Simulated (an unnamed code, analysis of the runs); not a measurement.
# A homologous series of junctions, from (CH2)2 chain with isocyanide ends, between Au (111) faces with adatoms, part 2 of 5

Aim: the decay constant of the conductance with molecular length.

unnamed code; DFT PBE, plane waves, PAW; relaxation of a junction, electrodes held but for their tips (the session's first sound run).

So far. Step 2 (Relaxing the junction, 84 atoms, molecule alkane C2 …): The largest force component on a free atom ends at 0.030 eV/Å, under the limit of 0.05. The apex atoms end 9.90 Å apart, and their nearest bridge atoms lie at 1.96 Å (Au–C) and 1.96 Å (Au–C).

**3. The open system, 84 atoms, molecule alkane C2, isocyanide ends, units 2**

This step: DFT PBE, plane waves, PAW; transmission of a junction between electrodes (unnamed code).

The cell is now read as a scatterer between two semi-infinite leads, named by two sites one period apart. The scattering states in its self-consistent potential are matched to the leads' states at each energy. A mesh across the current samples the surface zone of the faces.

File input.yaml:

```yaml
crystal:
  lattice:
    - [8.8246926292, 0.0, 0.0]
    - [4.4123463146, 7.6424079975, 0.0]
    - [0.0, 0.0, 31.1734370939]
  atoms:
    - { symbol: Au, position: [0.722222222, 0.722222222, 1.0e-10] }
    - { symbol: Au, position: [0.722222222, 0.055555556, 1.0e-10] }
    - { symbol: Au, position: [0.722222222, 0.388888889, 1.0e-10] }
    - { symbol: Au, position: [0.055555556, 0.722222222, 1.0e-10] }
    - { symbol: Au, position: [0.055555556, 0.055555556, 1.0e-10] }
    - { symbol: Au, position: [0.055555556, 0.388888889, 1.0e-10] }
    - { symbol: Au, position: [0.388888889, 0.722222222, 1.0e-10] }
    - { symbol: Au, position: [0.388888889, 0.055555556, 1.0e-10] }
    - { symbol: Au, position: [0.388888889, 0.388888889, 1.0e-10] }
    - { symbol: Au, position: [0.833333333, 0.833333333, 0.0770456306] }
    - { symbol: Au, position: [0.833333333, 0.166666667, 0.0770456306] }
    - { symbol: Au, position: [0.833333333, 0.5, 0.0770456306] }
    - { symbol: Au, position: [0.166666667, 0.833333333, 0.0770456306] }
    - { symbol: Au, position: [0.166666667, 0.166666667, 0.0770456306] }
    - { symbol: Au, position: [0.166666667, 0.5, 0.0770456306] }
    - { symbol: Au, position: [0.5, 0.833333333, 0.0770456306] }
    - { symbol: Au, position: [0.5, 0.166666667, 0.0770456306] }
    - { symbol: Au, position: [0.5, 0.5, 0.0770456306] }
    - { symbol: Au, position: [0.944444444, 0.944444444, 0.1540912611] }
    - { symbol: Au, position: [0.944444444, 0.277777778, 0.1540912611] }
    - { symbol: Au, position: [0.944444444, 0.611111111, 0.1540912611] }
    - { symbol: Au, position: [0.277777778, 0.944444444, 0.1540912611] }
    - { symbol: Au, position: [0.277777778, 0.277777778, 0.1540912611] }
    - { symbol: Au, position: [0.277777778, 0.611111111, 0.1540912611] }
    - { symbol: Au, position: [0.611111111, 0.944444444, 0.1540912611] }
    - { symbol: Au, position: [0.611111111, 0.277777778, 0.1540912611] }
    - { symbol: Au, position: [0.611111111, 0.611111111, 0.1540912611] }
    - { symbol: Au, position: [0.055555556, 0.055555556, 0.2311368921] }
    - { symbol: Au, position: [0.055555556, 0.388888889, 0.2311368921] }
    - { symbol: Au, position: [0.055555556, 0.722222222, 0.2311368921] }
    - { symbol: Au, position: [0.388888889, 0.055555556, 0.2311368921] }
    - { symbol: Au, position: [0.388888889, 0.388888889, 0.2311368921] }
    - { symbol: Au, position: [0.388888889, 0.722222222, 0.2311368921] }
    - { symbol: Au, position: [0.722222222, 0.055555556, 0.2311368921] }
    - { symbol: Au, position: [0.722222222, 0.388888889, 0.2311368921] }
    - { symbol: Au, position: [0.722222222, 0.722222222, 0.2311368921] }
    - { symbol: Au, position: [0.50033005, 0.4997291417, 0.3026128496] }
    - { symbol: C, position: [0.4857845469, 0.4998524547, 0.3653738379] }
    - { symbol: "N", position: [0.4681147297, 0.4998990373, 0.402897981] }
    - { symbol: C, position: [0.4287207861, 0.500010075, 0.4470306647] }
    - { symbol: C, position: [0.5712792139, 0.499989925, 0.4759237046] }
    - { symbol: "N", position: [0.5318852703, 0.5001009627, 0.5200563883] }
    - { symbol: C, position: [0.5142154531, 0.5001475453, 0.5575805314] }
    - { symbol: H, position: [0.3011790526, 0.6162911447, 0.4538413125] }
    - { symbol: H, position: [0.4172993869, 0.3838379217, 0.4538644695] }
    - { symbol: H, position: [0.6988209474, 0.3837088553, 0.4691130568] }
    - { symbol: H, position: [0.5827006131, 0.6161620783, 0.4690898998] }
    - { symbol: Au, position: [0.49966995, 0.5002708583, 0.6203415197] }
    - { symbol: Au, position: [0.277777778, 0.277777778, 0.6918174771] }
    - { symbol: Au, position: [0.277777778, 0.611111111, 0.6918174771] }
    - { symbol: Au, position: [0.277777778, 0.944444444, 0.6918174771] }
    - { symbol: Au, position: [0.611111111, 0.277777778, 0.6918174771] }
    - { symbol: Au, position: [0.611111111, 0.611111111, 0.6918174771] }
    - { symbol: Au, position: [0.611111111, 0.944444444, 0.6918174771] }
    - { symbol: Au, position: [0.944444444, 0.277777778, 0.6918174771] }
    - { symbol: Au, position: [0.944444444, 0.611111111, 0.6918174771] }
    - { symbol: Au, position: [0.944444444, 0.944444444, 0.6918174771] }
    - { symbol: Au, position: [0.388888889, 0.388888889, 0.7688631081] }
    - { symbol: Au, position: [0.388888889, 0.722222222, 0.7688631081] }
    - { symbol: Au, position: [0.388888889, 0.055555556, 0.7688631081] }
    - { symbol: Au, position: [0.722222222, 0.388888889, 0.7688631081] }
    - { symbol: Au, position: [0.722222222, 0.722222222, 0.7688631081] }
    - { symbol: Au, position: [0.722222222, 0.055555556, 0.7688631081] }
    - { symbol: Au, position: [0.055555556, 0.388888889, 0.7688631081] }
    - { symbol: Au, position: [0.055555556, 0.722222222, 0.7688631081] }
    - { symbol: Au, position: [0.055555556, 0.055555556, 0.7688631081] }
    - { symbol: Au, position: [0.5, 0.5, 0.8459087386] }
    - { symbol: Au, position: [0.5, 0.833333333, 0.8459087386] }
    - { symbol: Au, position: [0.5, 0.166666667, 0.8459087386] }
    - { symbol: Au, position: [0.833333333, 0.5, 0.8459087386] }
    - { symbol: Au, position: [0.833333333, 0.833333333, 0.8459087386] }
    - { symbol: Au, position: [0.833333333, 0.166666667, 0.8459087386] }
    - { symbol: Au, position: [0.166666667, 0.5, 0.8459087386] }
    - { symbol: Au, position: [0.166666667, 0.833333333, 0.8459087386] }
    - { symbol: Au, position: [0.166666667, 0.166666667, 0.8459087386] }
    - { symbol: Au, position: [0.611111111, 0.611111111, 0.9229543691] }
    - { symbol: Au, position: [0.611111111, 0.944444444, 0.9229543691] }
    - { symbol: Au, position: [0.611111111, 0.277777778, 0.9229543691] }
    - { symbol: Au, position: [0.944444444, 0.611111111, 0.9229543691] }
    - { symbol: Au, position: [0.944444444, 0.944444444, 0.9229543691] }
    - { symbol: Au, position: [0.944444444, 0.277777778, 0.9229543691] }
    - { symbol: Au, position: [0.277777778, 0.611111111, 0.9229543691] }
    - { symbol: Au, position: [0.277777778, 0.944444444, 0.9229543691] }
    - { symbol: Au, position: [0.277777778, 0.277777778, 0.9229543691] }
kpoints:
  mp_grid: { grid: [4, 4, 1] }
scf:
  occupations: { method: fermi_dirac, width: 0.1 }
hamiltonian:
  xc: pbe
output:
  transmission: { leads: [[75, 0]], e_range: [-0.7, 0.7], de: 0.035, kmesh: [4, 4] }
  dos: { projected: true, e_range: [-5, 4] }
  write_potential: true
  write_density: true
  volumetric_format: npy
```

Command:

```
> dft run input.yaml --threads 16 --pin off --max-ram 61440MiB --backend cuda --events-out ev --progress --plain --runs-dir out --max-vram 78GiB
```

Numbers of over 12 decimals in the logs are rounded to 6 here.

Output:

```text
[...]
Crystal: 84 atoms, lattice volume = 2102.396 Å³
Basis set: ecut = 420 eV, 41043 PW (Γ)
Bands: 862, of which v1, the nominal top of the filled ones, is band 718 counted from 1 (717 counted from 0)
Symmetry: 2 space group operations
[...]
k-points: 10 of 16
[...]
SCF iter   1: F=—  HF=-974877.905449 eV  |F-HF|=—  |Δ(HF+E_count)|=         —  Δρ=4.19e-3  dr2=9.73e0  ethr=1.77e-3  ⟨swp⟩=5.7  Hψ=31596  notcnv=0  defer=688
[...]
SCF iter   6: F=—  HF=-974877.368121 eV  |F-HF|=—  |Δ(HF+E_count)|=   2.02e-2  Δρ=6.25e-5  dr2=1.70e-4  ethr=3.11e-7  ⟨swp⟩=3.0  Hψ=12037  notcnv=0  defer=986
[...]
SCF iter   8: F=—  HF=-974877.371427 eV  |F-HF|=—  |Δ(HF+E_count)|=   7.57e-8  Δρ=5.47e-6  dr2=7.41e-7  ethr=9.09e-10  ⟨swp⟩=3.0  Hψ=15817  notcnv=0  defer=986
[...]
SCF iter  10: F=-974877.371427 eV  HF=-974877.371427 eV  |F-HF|=3.73e-9  |Δ(HF+E_count)|=   1.33e-7  Δρ=5.38e-7  dr2=7.04e-9  ethr=6.96e-12  ⟨swp⟩=4.0  Hψ=19830  notcnv=0
SCF 1 converged in 10 iterations: F = -974877.371427 eV  dr2 = 7.04e-9
[...]
transmission: 55 of 490 steps passed
transmission: 98 of 490 steps passed
[...]
transmission: 490 of 490 steps passed
[...]
SCF converged after 10 iterations
[...]
--- Transmission ---
  basis      : 595 plane waves across, 49 finite elements along
  points     : 10, standing for a mesh of 4 x 4
  on the GPU : 10 of these points
  filling    : by the input's occupations and mesh, since the crystals that have channels conduct as metals do. If one of these is a semiconductor, that mesh has misplaced its level
  energies   : 41 from -0.700000 to 0.700000 eV about the Fermi level, 0.035000 eV apart; the leads are filled to 0.000000 eV, and channels, transmission and decay are at 0.000000 eV
  crystal 0  : Au9, at the sites [75, 0], period 2.4018 Å, over 19.21 Å; its Hamiltonian steps by up to 21.0 meV
    offset         : up to 0.0000 Å between an atom of the period and one for which it stands
    filled         : 0.7 meV under the level at which it is neutral
    channels       : 7.687500e0 a spin
    conductance    : 8.8290e14 S/m² at 300 K; may be off by some 0.1 % by where its bands' edges are placed, 11.4 % from the k-mesh, 0.0 % from the distance to neutral
  junction   : crystal 0 to crystal 0, -0.50 to 28.27 Å
    transmission   : 1.087903e-3 a spin
    conductance    : 1.2611e11 S/m² at 300 K (1.1124e11 on every other point, 1.2547e11 on every other energy)
    error estimate : 0.5 % from the energy spacing and 50.6 % from band edges of the leads and from resonances (wavevectors taken as independent; lower de), 22.5 % from the k-mesh, 10.7 % from the steps of its leads' Hamiltonians or their offsets (lay more layers), 0.2 % from the distance to neutral
    resistance     : 7.9285e0 Ω µm² beyond half of each lead's own
```

Elapsed: 4 min, on 1 × NVIDIA GB200 with 16 threads of Arm Neoverse V2, shared host; peak memory 18 GiB.

This step gave:

- energy at zero smearing: -974876.9034 eV
- transmission at the energy nearest the Fermi level, one spin: 0.001088
- step of the lead's Hamiltonian: 21 meV
- conductance of the junction: 0.001098 G₀
- conductance of the bulk lead, a 3×3 cell, mean over the mesh: 7.685 G₀
- channels of the bulk lead, one spin, mean over the mesh: 7.688

Table of transmission, one spin by energy, zero at the Fermi level:

| energy (eV) | transmission, one spin |
| --- | --- |
| -0.700 | 3.2e-4 |
| -0.630 | 3.5e-4 |
| -0.560 | 4.0e-4 |
| -0.490 | 4.8e-4 |
| -0.420 | 6.3e-4 |
| -0.350 | 5.8e-4 |
| -0.315 | 5.8e-4 |
| -0.245 | 6.4e-4 |
| -0.175 | 7.3e-4 |
| -0.105 | 8.5e-4 |
| -0.035 | 0.00100 |
| 0.000 | 0.00109 |
| 0.035 | 0.00119 |
| 0.105 | 0.00142 |
| 0.175 | 0.00175 |
| 0.245 | 0.00301 |
| 0.280 | 0.00307 |
| 0.315 | 0.00244 |
| 0.350 | 0.00235 |
| 0.420 | 0.00273 |
| 0.490 | 0.00339 |
| 0.560 | 0.00431 |
| 0.630 | 0.00553 |
| 0.700 | 0.00722 |

Table of open channels of the lead, one spin by energy, zero at the Fermi level:

| energy (eV) | open channels of the lead, one spin |
| --- | --- |
| -0.700 | 5.69 |
| -0.665 | 5.81 |
| -0.630 | 5.81 |
| -0.595 | 5.81 |
| -0.560 | 5.81 |
| -0.525 | 5.81 |
| -0.490 | 5.81 |
| -0.420 | 6.56 |
| -0.385 | 6.56 |
| -0.350 | 6.56 |
| -0.315 | 7.31 |
| -0.280 | 7.69 |
| -0.245 | 7.69 |
| -0.210 | 7.69 |
| -0.175 | 7.69 |
| -0.140 | 7.69 |
| -0.105 | 7.69 |
| -0.070 | 7.69 |
| -0.035 | 7.69 |
| 0.000 | 7.69 |
| 0.035 | 7.69 |
| 0.070 | 7.69 |
| 0.105 | 7.69 |
| 0.140 | 7.69 |
| 0.175 | 7.69 |
| 0.210 | 7.69 |
| 0.245 | 7.31 |
| 0.280 | 7.31 |
| 0.315 | 7.31 |
| 0.350 | 7.31 |
| 0.385 | 7.31 |
| 0.420 | 7.31 |
| 0.490 | 7.31 |
| 0.525 | 7.31 |
| 0.560 | 7.31 |
| 0.595 | 7.31 |
| 0.630 | 7.31 |
| 0.665 | 7.31 |
| 0.700 | 7.31 |

The planar mean of the electrostatic potential energy, less the Fermi level oscillates, so the rows of the table below give means over windows of 2.45 Å about each position, cut where the curve ends. Its maxima inside the range that stand out by 2 % of the span (Å: eV): 1.2: 0.882, 3.6: 0.939, 6.1: 0.915, 8.7: 3.09, 10.5: 3.83, 12.0: 2.79, 16.9: 2.78, 18.3: 3.81, 20.2: 3.04, 22.8: 0.927, 25.3: 0.787, 27.7: 0.522, 30.0: 0.880. Its minima: 2.5: -16.1, 4.8: -16.2, 7.2: -16.0, 9.4: 2.39, 11.5: 2.37, 14.1: 0.266, 17.3: 2.33, 19.2: 2.40, 21.6: -15.9, 24.1: -15.8, 26.4: -16.2, 28.9: -16.1.

Planar mean of the electrostatic potential energy, less the Fermi level against z; means over each step:

z (Å), planar mean of the electrostatic potential energy, less the Fermi level (eV) and a bar from the least value:
```
     1.23       -8.0 
     3.68       -8.0 
     6.12       -7.9 
     8.58       -1.2 ###################
    11.03        3.0 ##############################
    13.47        1.4 ##########################
    15.93        2.0 ###########################
    18.38        3.0 ##############################
    20.83       -5.4 #######
    23.28       -7.9 
    25.73       -7.8 
    28.18       -7.8 #
    30.63       -5.3 #######
```

By hand: the program gives 1.2611 × 10^11 S/m² over the cell's cross-section of 67.44 Å² = 6.744 × 10^-19 m², so one cell conducts 8.505 × 10^-8 S. Divided by G0 = 2e²/h = 7.748 × 10^-5 S this is 0.00110 G0, a resistance of 11758 kΩ.

The conductance is 0.00110 G₀. The value hangs on where a semilocal functional puts the molecule's levels, which is known only roughly. The lead's Hamiltonian steps by 21.0 meV, which the program lets pass, though it counts in the error estimate. The largest term of the program's error estimate is 51 %, from band edges of the leads and from resonances.

**4. Landauer integrals, 84 atoms**

This step: Landauer integrals over the computed T(E), interpolated linearly between its energies (analysis of the runs above).

Conductance and thermopower are moments of T(E) over the thermal window; sliding the window along E stands for a gate that leaves T(E) rigid.

Numbers from this step:

| Property | Result |
| --- | --- |
| conductance at 300 K, interpolated from T(E) | 0.001099 G₀ |
| thermopower at 300 K | -18.15 μV/K |
| Lorenz number over L0 | 1.019 |

T(E) held rigid; rough near sharp steps of T(E). Conductance at 300 K against shift of the leads' level:

| shift of the leads' level (eV) | conductance at 300 K (G₀) |
| --- | --- |
| -0.350 | 6.0e-4 |
| -0.300 | 6.0e-4 |
| -0.250 | 6.4e-4 |
| -0.200 | 7.0e-4 |
| -0.150 | 7.8e-4 |
| -0.100 | 8.7e-4 |
| -0.050 | 9.8e-4 |
| 0.000 | 0.00110 |
| 0.050 | 0.00125 |
| 0.100 | 0.00143 |
| 0.150 | 0.00168 |
| 0.200 | 0.00210 |
| 0.250 | 0.0026 |
| 0.300 | 0.00266 |
| 0.350 | 0.00254 |

T(E) held rigid; rough near sharp steps of T(E). Table of thermopower at 300 K by shift of the leads' level:

| shift of the leads' level (eV) | thermopower at 300 K (μV/K) |
| --- | --- |
| -0.350 | -0.578 |
| -0.300 | -6.08 |
| -0.250 | -11.4 |
| -0.200 | -14.1 |
| -0.150 | -15.5 |
| -0.100 | -16.4 |
| -0.050 | -17.2 |
| 0.000 | -18.1 |
| 0.050 | -19.5 |
| 0.100 | -22.1 |
| 0.150 | -28.3 |
| 0.200 | -32.9 |
| 0.250 | -16.8 |
| 0.300 | 3.52 |
| 0.350 | -1.22 |

The two levels move by half the bias each and T(E) is held rigid. The current from the zero-bias T(E) by bias:

| bias (V) | current from the zero-bias T(E) (μA) |
| --- | --- |
| 0.000 | 0 |
| 0.100 | 0.00855 |
| 0.200 | 0.0173 |
| 0.300 | 0.0265 |
| 0.400 | 0.0366 |
| 0.500 | 0.0484 |
| 0.600 | 0.0611 |
| 0.700 | 0.0735 |
| 0.800 | 0.0858 |

By hand, Mott's formula: S = −(π²k²T/3e) d ln T/dE, and π²k²T/3e = 7.33 μV/K × eV at 300 K. The computed T is 9.2e-4 at -0.070 eV and 0.0013 at +0.070 eV, so d ln T/dE ≈ 2.44 per eV and S ≈ -17.9 μV/K, against -18.1 from the integrals.

The thermopower is -18.1 μV/K. The Lorenz ratio is 1.02, where the Wiedemann-Franz law gives 1. These values rest on a semilocal level alignment and on the mesh across the current. Moving the level by up to 0.1 eV either way gives -22 to -16 μV/K.

[end of part 2 of 5]

[Logs are printed without paths, hosts, clocks, repeated set-up lines and the standing remarks that a program may print on its own settings, such as how far it seeks lower states.]

[Hosts, paths, dates, database ids (printed as entryN), source tags and the programs' standing remarks are cut or masked in the printed files.]
